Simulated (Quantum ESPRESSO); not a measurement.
# 1T-HfS2, 2 layers, AA stacking: a series in the field along the normal, part 3 of 4

Aim: how the results for 1T-HfS2, 2 layers, AA stacking change with the field along the normal.

Quantum ESPRESSO 7.5; plane-wave DFT, PBE, GBRV ultrasoft pseudopotentials.

So far. Step 2 (Variable-cell relaxation of the reference):  The last row is no step: it is a fresh SCF in the final cell with a new plane-wave basis, -1 meV from the row before.

### 5. Bands along a path, 0 V/Å

Bands along a path place the edges.

File m0.bands.in:

```
&control
  prefix = 'm0.bands'
  outdir = './out'
  pseudo_dir = './pseudo'
  calculation = 'bands'
  tefield = .true.
  dipfield = .true.
/
&system
  ibrav = 0
  nat = 6
  ntyp = 2
  ecutwfc = 40
  ecutrho = 200
  occupations = 'smearing'
  smearing = 'fd'
  degauss = 0.002
  edir = 3
  emaxpos = 0.97
  eopreg = 0.04
  eamp = 0.0
  nbnd = 30
/
&electrons
  conv_thr = 1e-07
  mixing_beta = 0.4
  electron_maxstep = 120
  mixing_mode = 'local-TF'
/
ATOMIC_SPECIES
  S   32.0600  s_pbe_v1.4.uspp.F.UPF
  Hf  178.4900  hf_pbe_v1.uspp.F.UPF
CELL_PARAMETERS angstrom
  3.61657415000000 0.00000000000000 0.00000000000000
  -1.80828707500000 3.13204508900000 0.00000000000000
  0.00000000000000 0.00000000000000 26.62431838100000
ATOMIC_POSITIONS crystal
  S   0.666666666700 0.333333333300 0.336373307300
  Hf  0.000000000000 0.000000000000 0.390983261900
  S   0.333333333300 0.666666666700 0.445473990700
  S   0.666666666700 0.333333333300 0.554526009300
  Hf  0.000000000000 0.000000000000 0.609016738100
  S   0.333333333300 0.666666666700 0.663626692700
K_POINTS crystal_b
4
  0.0000000000 0.0000000000 0.0000000000 10
  0.5000000000 0.0000000000 0.0000000000 10
  0.3333333333 0.3333333333 0.0000000000 10
  0.0000000000 0.0000000000 0.0000000000 1
```

Started as:

```sh
$ cp -r out/m0.scf.save out/m0.bands.save
$ cp out/m0.scf.xml out/m0.bands.xml
$ OMP_NUM_THREADS=1 mpirun -n 4 pw.x -nk 4 -in m0.bands.in > m0.bands.out
```

The log of the run:

```text
[banner, memory and clock lines left out]
Program PWSCF v.7.5 starts

          URL

     Presently no symmetry can be used with electric field

     Atomic positions and unit cell read from directory:
     ./out/m0.bands.save/

     G-vector sticks info

     bravais-lattice index     =            0
     lattice parameter (alat)  =       6.8343  a.u.
     unit-cell volume          =    2035.1690 (a.u.)^3
     number of atoms/cell      =            6
     number of atomic types    =            2
     number of electrons       =        48.00
     number of Kohn-Sham states=           30
     kinetic-energy cutoff     =      40.0000  Ry
     charge density cutoff     =     200.0000  Ry
     Exchange-correlation= SLA  PW   PBE  PBE
                           (   1   4   3   4   0   0   0)

     celldm(1)=   6.834335  celldm(2)=   0.000000  celldm(3)=   0.000000
     celldm(4)=   0.000000  celldm(5)=   0.000000  celldm(6)=   0.000000

     crystal axes: (cart. coord. in units of alat)
               a(1) = (   1.000000   0.000000   0.000000 )
               a(2) = (  -0.500000   0.866025   0.000000 )
               a(3) = (   0.000000   0.000000   7.361751 )

     reciprocal axes: (cart. coord. in units 2 pi/alat)
               b(1) = (  1.000000  0.577350 -0.000000 )
               b(2) = (  0.000000  1.154701  0.000000 )
               b(3) = (  0.000000 -0.000000  0.135837 )

     PseudoPot. # 1 for S  read from file:
     ./pseudo/s_pbe_v1.4.uspp.F.UPF
     Pseudo is Ultrasoft + core correction, Zval =  6.0
     Generated by new atomic code, or converted to UPF format
     Using radial grid of  907 points,  6 beta functions with:
                l(1) =   0
                l(2) =   0
                l(3) =   1
                l(4) =   1
                l(5) =   2
                l(6) =   2
     Q(r) pseudized with  8 coefficients,  rinner =    1.300   1.300   1.300
                                                       1.300   1.300

     PseudoPot. # 2 for Hf read from file:
     ./pseudo/hf_pbe_v1.uspp.F.UPF
     Pseudo is Ultrasoft + core correction, Zval = 12.0
     Generated by new atomic code, or converted to UPF format
     Using radial grid of  921 points,  8 beta functions with:
                l(1) =   0
                l(2) =   0
                l(3) =   0
                l(4) =   1
                l(5) =   1
                l(6) =   2
                l(7) =   2
                l(8) =   3
     Q(r) pseudized with  6 coefficients,  rinner =    1.200   1.200   1.200
                                                       1.200   1.200   1.200
                                                       1.200

     atomic species   valence    mass     pseudopotential
     S                 6.00    32.06000     S ( 1.00)
     Hf               12.00   178.49000     Hf( 1.00)

     No symmetry found

   Cartesian axes

     site n.     atom                  positions (alat units)
         1        S      tau(   1) = (   0.5000000   0.2886751   2.4762965  )
         2        Hf     tau(   2) = (   0.0000000   0.0000000   2.8783214  )
         3        S      tau(   3) = (  -0.0000000   0.5773503   3.2794686  )
         4        S      tau(   4) = (   0.5000000   0.2886751   4.0822824  )
         5        Hf     tau(   5) = (   0.0000000   0.0000000   4.4834296  )
         6        S      tau(   6) = (  -0.0000000   0.5773503   4.8854545  )

     number of k points=    31  Fermi-Dirac smearing, width (Ry)=  0.0020
                       cart. coord. in units 2pi/alat
        k(    1) = (   0.0000000   0.0000000   0.0000000), wk =   0.0645161
        k(    2) = (   0.0500000   0.0288675   0.0000000), wk =   0.0645161
        k(    3) = (   0.1000000   0.0577350   0.0000000), wk =   0.0645161
        k(    4) = (   0.1500000   0.0866025   0.0000000), wk =   0.0645161
        k(    5) = (   0.2000000   0.1154701   0.0000000), wk =   0.0645161
        k(    6) = (   0.2500000   0.1443376   0.0000000), wk =   0.0645161
        k(    7) = (   0.3000000   0.1732051   0.0000000), wk =   0.0645161
        k(    8) = (   0.3500000   0.2020726   0.0000000), wk =   0.0645161
        k(    9) = (   0.4000000   0.2309401   0.0000000), wk =   0.0645161
        k(   10) = (   0.4500000   0.2598076   0.0000000), wk =   0.0645161
        k(   11) = (   0.5000000   0.2886751   0.0000000), wk =   0.0645161
        k(   12) = (   0.4833333   0.3175426   0.0000000), wk =   0.0645161
        k(   13) = (   0.4666667   0.3464102   0.0000000), wk =   0.0645161
        k(   14) = (   0.4500000   0.3752777   0.0000000), wk =   0.0645161
        k(   15) = (   0.4333333   0.4041452   0.0000000), wk =   0.0645161
        k(   16) = (   0.4166667   0.4330127   0.0000000), wk =   0.0645161
        k(   17) = (   0.4000000   0.4618802   0.0000000), wk =   0.0645161
        k(   18) = (   0.3833333   0.4907477   0.0000000), wk =   0.0645161
        k(   19) = (   0.3666667   0.5196152   0.0000000), wk =   0.0645161
        k(   20) = (   0.3500000   0.5484828   0.0000000), wk =   0.0645161
        k(   21) = (   0.3333333   0.5773503   0.0000000), wk =   0.0645161
        k(   22) = (   0.3000000   0.5196152   0.0000000), wk =   0.0645161
        k(   23) = (   0.2666667   0.4618802   0.0000000), wk =   0.0645161
        k(   24) = (   0.2333333   0.4041452   0.0000000), wk =   0.0645161
        k(   25) = (   0.2000000   0.3464102   0.0000000), wk =   0.0645161
        k(   26) = (   0.1666667   0.2886751   0.0000000), wk =   0.0645161
        k(   27) = (   0.1333333   0.2309401   0.0000000), wk =   0.0645161
        k(   28) = (   0.1000000   0.1732051   0.0000000), wk =   0.0645161
        k(   29) = (   0.0666667   0.1154701   0.0000000), wk =   0.0645161
        k(   30) = (   0.0333333   0.0577350   0.0000000), wk =   0.0645161
        k(   31) = (   0.0000000   0.0000000   0.0000000), wk =   0.0645161

     Dense  grid:    97451 G-vectors     FFT dimensions: (  32,  32, 240)

     Smooth grid:    69593 G-vectors     FFT dimensions: (  27,  27, 216)

     Check: negative core charge=   -0.000016

     The potential is recalculated from file :
     ./out/m0.bands.save/charge-density

     negative rho (up, down):  2.209E-01 0.000E+00

     Adding external electric field

     Computed dipole along edir(3) :
        Dipole               -0.0000 Ry au,         -0.0000 Debye
        Dipole field         -0.0000 Ry au,

        Potential amp.        0.0000 Ry
        Total length         48.3002 bohr

     Starting wfcs are   42 randomized atomic wfcs

     Band Structure Calculation
     Davidson diagonalization with overlap

     ethr =  2.08E-10,  avg # of iterations = 37.3

     End of band structure calculation
[...]
1.0156   1.0866   3.4876   3.5357   3.6607   3.7772

          k = 0.4000 0.2309 0.0000 (  8694 PWs)   bands (ev):

   -62.2458 -62.2457 -30.9887 -30.9886 -30.8821 -30.8821 -30.8479 -30.8478
   -12.1929 -12.1030 -11.7540 -11.6693  -4.9099  -4.7855  -3.7715  -3.3910
    -2.8435  -2.7843  -2.6883  -2.5092  -1.8104  -1.4898  -1.3484  -1.2721
     0.9292   1.0029   3.6756   3.7096   3.8247   3.8701

          k = 0.4500 0.2598 0.0000 (  8734 PWs)   bands (ev):

   -62.2453 -62.2453 -31.0028 -31.0026 -30.8793 -30.8793 -30.8512 -30.8511
   -12.1464 -12.0789 -11.6619 -11.5927  -5.1128  -5.0295  -3.6762  -3.3098
    -2.8105  -2.7232  -2.7108  -2.5815  -1.9178  -1.4882  -1.3527  -1.3405
     0.8776   0.9514   3.8084   3.8254   3.8964   3.9517

          k = 0.5000 0.2887 0.0000 (  8734 PWs)   bands (ev):

   -62.2451 -62.2451 -31.0075 -31.0074 -30.8784 -30.8782 -30.8523 -30.8522
   -12.1333 -12.0751 -11.6239 -11.5623  -5.1824  -5.1180  -3.6243  -3.2715
    -2.8206  -2.7198  -2.7007  -2.6347  -1.9380  -1.4860  -1.3688  -1.3360
     0.8600   0.9339   3.8578   3.8664   3.9357   3.9577

          k = 0.4833 0.3175 0.0000 (  8728 PWs)   bands (ev):

   -62.2451 -62.2451 -31.0068 -31.0067 -30.8783 -30.8782 -30.8537 -30.8536
   -12.1274 -12.0694 -11.6255 -11.5648  -5.1683  -5.1053  -3.6315  -3.2917
    -2.8164  -2.7096  -2.6946  -2.6332  -1.9294  -1.5524  -1.3967  -1.3747
     0.9110   0.9917   3.8401   3.8496   3.9214   3.9455

          k = 0.4667 0.3464 0.0000 (  8736 PWs)   bands (ev):

   -62.2451 -62.2450 -31.0046 -31.0046 -30.8780 -30.8779 -30.8579 -30.8578
   -12.1099 -12.0529 -11.6303 -11.5722  -5.1261  -5.0673  -3.6523  -3.3457
    -2.8036  -2.6834  -2.6778  -2.6306  -1.9069  -1.7284  -1.5589  -1.3962
     1.0475   1.1455   3.7967   3.8063   3.8767   3.9063

          k = 0.4500 0.3753 0.0000 (  8698 PWs)   bands (ev):

   -62.2450 -62.2449 -31.0010 -31.0010 -30.8775 -30.8774 -30.8645 -30.8645
   -12.0817 -12.0263 -11.6381 -11.5842  -5.0566  -5.0050  -3.6838  -3.4196
    -2.7824  -2.6553  -2.6539  -2.6291  -1.9689  -1.8791  -1.7773  -1.4365
     1.2367   1.3563   3.7441   3.7512   3.8025   3.8368

          k = 0.4333 0.4041 0.0000 (  8723 PWs)   bands (ev):

   -62.2449 -62.2448 -30.9962 -30.9962 -30.8769 -30.8768 -30.8735 -30.8735
   -12.0442 -11.9912 -11.6487 -11.6007  -4.9609  -4.9196  -3.7223  -3.5007
    -2.7609  -2.6794  -2.6392  -2.5975  -2.2202  -1.9984  -1.8554  -1.4979
     1.4518   1.5895   3.6868   3.6972   3.7089   3.7373

          k = 0.4167 0.4330 0.0000 (  8719 PWs)   bands (ev):

   -62.2447 -62.2447 -30.9901 -30.9901 -30.8843 -30.8842 -30.8762 -30.8761
   -11.9995 -11.9499 -11.6617 -11.6210  -4.8407  -4.8132  -3.7632  -3.5797
    -2.8057  -2.7896  -2.6362  -2.5512  -2.3870  -2.1544  -1.8464  -1.5813
     1.6775   1.8216   3.5848   3.6117   3.6450   3.6525

          k = 0.4000 0.4619 0.0000 (  8719 PWs)   bands (ev):

   -62.2446 -62.2446 -30.9829 -30.9828 -30.8963 -30.8962 -30.8755 -30.8754
   -11.9502 -11.9050 -11.6764 -11.6444  -4.6983  -4.6888  -3.8028  -3.6501
    -3.0108  -2.9920  -2.5958  -2.5008  -2.4121  -2.2141  -1.8567  -1.6853
     1.9056   2.0364   3.4711   3.4713   3.5833   3.6145

          k = 0.3833 0.4907 0.0000 (  8707 PWs)   bands (ev):

   -62.2445 -62.2444 -30.9747 -30.9746 -30.9091 -30.9090 -30.8748 -30.8747
   -11.8997 -11.8602 -11.6922 -11.6701  -4.5506  -4.5365  -3.8380  -3.7083
    -3.2662  -3.2412  -2.5295  -2.4478  -2.3853  -2.2129  -1.8869  -1.8053
     2.1297   2.2192   3.3277   3.3762   3.5062   3.5774

          k = 0.3667 0.5196 0.0000 (  8695 PWs)   bands (ev):

   -62.2444 -62.2443 -30.9656 -30.9655 -30.9219 -30.9218 -30.8742 -30.8741
   -11.8517 -11.8198 -11.7079 -11.6964  -4.4062  -4.3589  -3.8682  -3.7536
    -3.5053  -3.4928  -2.4511  -2.3945  -2.3516  -2.1869  -1.9338  -1.9324
     2.3379   2.3534   3.2030   3.3234   3.4120   3.5319

          k = 0.3500 0.5485 0.0000 (  8697 PWs)   bands (ev):

   -62.2443 -62.2443 -30.9559 -30.9557 -30.9343 -30.9342 -30.8738 -30.8737
   -11.8119 -11.7911 -11.7212 -11.7190  -4.2741  -4.1712  -3.8973  -3.8053
    -3.7029  -3.6893  -2.3697  -2.3477  -2.3261  -2.1556  -2.0575  -1.9804
     2.4264   2.4971   3.1377   3.3046   3.3318   3.4716

          k = 0.3333 0.5774 0.0000 (  8727 PWs)   bands (ev):

   -62.2443 -62.2442 -30.9457 -30.9457 -30.9454 -30.9454 -30.8737 -30.8736
   -11.7883 -11.7883 -11.7273 -11.7272  -4.2109  -4.0189  -3.9232  -3.9232
    -3.7583  -3.7583  -2.3233  -2.3233  -2.3166  -2.1327  -2.1327  -2.0043
     2.4455   2.5531   3.1903   3.1903   3.3955   3.3955

          k = 0.3000 0.5196 0.0000 (  8719 PWs)   bands (ev):

   -62.2444 -62.2444 -30.9626 -30.9626 -30.9241 -30.9240 -30.8744 -30.8743
   -11.8381 -11.7933 -11.7333 -11.7261  -4.3368  -4.2768  -3.9170  -3.7680
    -3.5563  -3.5349  -2.4650  -2.3853  -2.3697  -2.1344  -1.9745  -1.9067
     2.4108   2.4600   2.9589   3.2091   3.5304   3.5838

          k = 0.2667 0.4619 0.0000 (  8719 PWs)   bands (ev):

   -62.2448 -62.2448 -30.9697 -30.9697 -30.9025 -30.9024 -30.8765 -30.8764
   -11.9091 -11.8102 -11.7901 -11.7799  -4.3994  -4.3879  -3.9347  -3.7187
    -3.2488  -3.1588  -2.5976  -2.4848  -2.4666  -2.2044  -1.7177  -1.6993
     2.3328   2.3568   2.7441   3.0053   3.7543   3.8143

          k = 0.2333 0.4041 0.0000 (  8703 PWs)   bands (ev):

   -62.2455 -62.2455 -30.9652 -30.9651 -30.8847 -30.8846 -30.8773 -30.8773
   -12.0350 -11.9138 -11.8619 -11.8173  -4.3330  -4.2584  -3.9803  -3.6845
    -3.0528  -2.8672  -2.7368  -2.4595  -2.4506  -2.3066  -1.4460  -1.4415
     2.2039   2.2751   2.5517   2.8077   3.9070   3.9161

          k = 0.2000 0.3464 0.0000 (  8707 PWs)   bands (ev):

   -62.2465 -62.2465 -30.9491 -30.9490 -30.8874 -30.8873 -30.8612 -30.8611
   -12.2429 -12.1153 -11.9032 -11.8123  -4.1117  -4.0340  -3.9800  -3.6649
    -3.1815  -2.7912  -2.6676  -2.4352  -2.2490  -2.2032  -1.1948  -1.1585
     2.0757   2.1895   2.3835   2.6178   3.9316   3.9904

          k = 0.1667 0.2887 0.0000 (  8651 PWs)   bands (ev):

   -62.2477 -62.2476 -30.9234 -30.9233 -30.8940 -30.8937 -30.8446 -30.8446
   -12.4936 -12.3565 -11.9243 -11.7970  -4.0934  -3.8722  -3.7459  -3.5841
    -3.2123  -2.8974  -2.5643  -2.3588  -1.9412  -1.9066  -1.0127  -0.8823
     2.0056   2.1205   2.2538   2.4330   3.7875   3.8677

          k = 0.1333 0.2309 0.0000 (  8651 PWs)   bands (ev):

   -62.2489 -62.2489 -30.9012 -30.9009 -30.8921 -30.8920 -30.8309 -30.8308
   -12.7487 -12.6048 -11.9346 -11.7754  -4.2327  -3.8251  -3.7043  -3.4241
    -2.9186  -2.8930  -2.3929  -2.2184  -1.5663  -1.5251  -0.9529  -0.6622
     1.9960   2.0823   2.1550   2.2599   3.4195   3.6199

          k = 0.1000 0.1732 0.0000 (  8651 PWs)   bands (ev):

   -62.2501 -62.2501 -30.9081 -30.9078 -30.8599 -30.8598 -30.8201 -30.8201
   -12.9779 -12.8301 -11.9390 -11.7524  -4.4457  -3.9119  -3.5654  -3.3157
    -2.8449  -2.8414  -1.8763  -1.8310  -1.1718  -1.1119  -1.0365  -0.5500
     2.0065   2.0426   2.0503   2.0951   3.0390   3.2869

          k = 0.0667 0.1155 0.0000 (  8621 PWs)   bands (ev):

   -62.2511 -62.2510 -30.9137 -30.9134 -30.8320 -30.8319 -30.8125 -30.8124
   -13.1580 -13.0085 -11.9407 -11.7327  -4.6388  -4.0404  -3.3309  -3.1734
    -2.8962  -2.8761  -1.3248  -1.2497  -1.1567  -0.7844  -0.7250  -0.5584
     1.9001   1.9323   1.9822   1.9841   2.7004   2.9427

          k = 0.0333 0.0577 0.0000 (  8597 PWs)   bands (ev):

   -62.2517 -62.2517 -30.9174 -30.9170 -30.8130 -30.8130 -30.8079 -30.8078
   -13.2727 -13.1225 -11.9411 -11.7195  -4.7665  -4.1388  -3.0743  -3.0319
    -2.9492  -2.9242  -1.5529  -0.7392  -0.6006  -0.5941  -0.5064  -0.4345
     1.7794   1.8061   1.8427   1.8647   2.4740   2.6692

          k = 0.0000 0.0000 0.0000 (  8621 PWs)   bands (ev):

   -62.2519 -62.2519 -30.9187 -30.9184 -30.8065 -30.8065 -30.8063 -30.8063
   -13.3120 -13.1617 -11.9412 -11.7149  -4.8107  -4.1746  -2.9701  -2.9701
    -2.9443  -2.9443  -1.6885  -0.7129  -0.4090  -0.4090  -0.3283  -0.3283
     1.7336   1.7336   1.7597   1.7597   2.4074   2.5725

     XML data file, pseudopotentials, collected wavefunctions

                                        0.00s GPU  (     316 calls)
```

Run time: 45 s. Hardware: 4 MPI ranks of Arm Neoverse V1, shared host; peak memory 0.46 GiB; 3 min of CPU time.

This step gave:

```
conduction bottom, on the run's zero : 0.8600 eV
```

Band numbers count within the set of bands kept for display. Electronic bands along the path, in eV, zero at the highest filled level of the SCF mesh; v1 is the highest filled band, c1 the lowest empty one:

```
  point     v4     v3     v2     v1    c1    c2    c3    c4
      Γ  -0.08  -0.08   0.00   0.00  2.06  2.06  2.09  2.09
halfway  -0.99  -0.87  -0.75  -0.40  1.63  1.67  3.34  3.38
      M  -1.61  -1.16  -1.04  -1.01  1.19  1.26  4.19  4.19
halfway  -2.06  -1.83  -1.52  -1.25  2.01  2.15  3.91  3.94
      K  -1.99  -1.80  -1.80  -1.68  2.77  2.88  3.52  3.52
halfway  -1.61  -1.58  -0.68  -0.55  2.33  2.45  2.58  2.76
      Γ  -0.08  -0.08   0.00   0.00  2.06  2.06  2.09  2.09
```

Along this path the valence top lies at Γ and the conduction bottom at M.

### 6. Self-consistent run, 0.05 V/Å

File m1.scf.in:

```
&control
  prefix = 'm1.scf'
  outdir = './out'
  pseudo_dir = './pseudo'
  calculation = 'scf'
  tprnfor = .true.
  tefield = .true.
  dipfield = .true.
/
&system
  ibrav = 0
  nat = 6
  ntyp = 2
  ecutwfc = 40
  ecutrho = 200
  occupations = 'smearing'
  smearing = 'fd'
  degauss = 0.002
  edir = 3
  emaxpos = 0.97
  eopreg = 0.04
  eamp = 0.00097235
  nbnd = 30
/
&electrons
  conv_thr = 1e-09
  mixing_beta = 0.4
  electron_maxstep = 120
  mixing_mode = 'plain'
  startingpot = 'file'
/
ATOMIC_SPECIES
  S   32.0600  s_pbe_v1.4.uspp.F.UPF
  Hf  178.4900  hf_pbe_v1.uspp.F.UPF
CELL_PARAMETERS angstrom
  3.61657415000000 0.00000000000000 0.00000000000000
  -1.80828707500000 3.13204508900000 0.00000000000000
  0.00000000000000 0.00000000000000 26.62431838100000
ATOMIC_POSITIONS crystal
  S   0.666666666700 0.333333333300 0.336373307300
  Hf  0.000000000000 0.000000000000 0.390983261900
  S   0.333333333300 0.666666666700 0.445473990700
  S   0.666666666700 0.333333333300 0.554526009300
  Hf  0.000000000000 0.000000000000 0.609016738100
  S   0.333333333300 0.666666666700 0.663626692700
K_POINTS automatic
  12 12 1 0 0 0
```

Started as:

```sh
$ cp -r out/m0.scf.save out/m1.scf.save
$ OMP_NUM_THREADS=1 mpirun -n 4 pw.x -nk 4 -in m1.scf.in > m1.scf.out
```

The log of the run:

```text
[banner, memory and clock lines left out]
Program PWSCF v.7.5 starts
[...]
number of electrons       =        48.00
     number of Kohn-Sham states=           30
     kinetic-energy cutoff     =      40.0000  Ry
     charge density cutoff     =     200.0000  Ry
[...]
number of k points=    74  Fermi-Dirac smearing, width (Ry)=  0.0020
[...]
Dense  grid:    97451 G-vectors     FFT dimensions: (  32,  32, 240)
[...]
The initial density is read from file :
[...]
negative rho (up, down):  2.209E-01 0.000E+00
[...]
Starting wfcs are   42 randomized atomic wfcs
[...]
negative rho (up, down):  2.209E-01 0.000E+00
[...]
estimated scf accuracy    <       0.00326881 Ry
[...]
negative rho (up, down):  2.209E-01 0.000E+00
[...]
estimated scf accuracy    <       0.01833100 Ry
[...]
negative rho (up, down):  2.209E-01 0.000E+00
[...]
estimated scf accuracy    <       0.00011121 Ry
[...]
negative rho (up, down):  2.209E-01 0.000E+00
[...]
estimated scf accuracy    <       0.00000741 Ry
[...]
negative rho (up, down):  2.209E-01 0.000E+00
[...]
estimated scf accuracy    <       0.00000313 Ry
[...]
negative rho (up, down):  2.209E-01 0.000E+00
[...]
estimated scf accuracy    <       0.00000390 Ry
[...]
negative rho (up, down):  2.209E-01 0.000E+00
[...]
estimated scf accuracy    <       0.00000245 Ry
[...]
negative rho (up, down):  2.209E-01 0.000E+00
[...]
estimated scf accuracy    <       0.00000028 Ry
[...]
negative rho (up, down):  2.209E-01 0.000E+00
[...]
estimated scf accuracy    <          4.1E-09 Ry
[...]
negative rho (up, down):  2.209E-01 0.000E+00
[...]
estimated scf accuracy    <          4.6E-09 Ry
[...]
negative rho (up, down):  2.209E-01 0.000E+00
[...]
Computed dipole along edir(3) :
        Dipole                0.0559 Ry au,          0.1422 Debye
        Dipole field          0.0003 Ry au,
        E field amplitude [Ha a.u.]:  9.7235E-04
        Potential amp.        0.0606 Ry
        Total length         48.3002 bohr
[...]
the Fermi energy is     0.2355 ev
!    total energy              =    -415.01763578 Ry
     estimated scf accuracy    <          1.8E-10 Ry
     smearing contrib. (-TS)   =      -0.00000000 Ry
     internal energy E=F+TS    =    -415.01763578 Ry
[...]
one-electron contribution =   -2208.36170123 Ry
     hartree contribution      =    1106.60647022 Ry
     xc contribution           =    -185.33587011 Ry
     ewald contribution        =     872.07355480 Ry
     electric field correction =      -0.00008946 Ry
     convergence has been achieved in  11 iterations
     negative rho (up, down):  2.209E-01 0.000E+00
[...]
Total force =     0.006604     Total SCF correction =     0.000062
[...]
```

It took 2.7 min on 4 MPI ranks; peak memory 0.99 GiB.

Read from the output:

```
free energy                    : -5646.6026 eV
Fermi energy                   : 0.2355 eV
dipole along the normal        : 0.02961 e·Å
valence top, on the run's zero : -0.3116 eV
gap by band count              : 1.172 eV
```

(Continued in part 4 of 4.)

[Logs are printed without paths, hosts, clocks, repeated set-up lines and the standing remarks that a program may print on its own settings, such as how far it seeks lower states.]

[Hosts, paths, dates, database ids (printed as entryN), source tags and the programs' standing remarks are cut or masked in the printed files.]

[Maps of the electrostatic potential energy from the unnamed code leave out the sawtooth potential of an applied field or a dipole correction, so their vacuum need not be flat; planar profiles and work functions include it.]
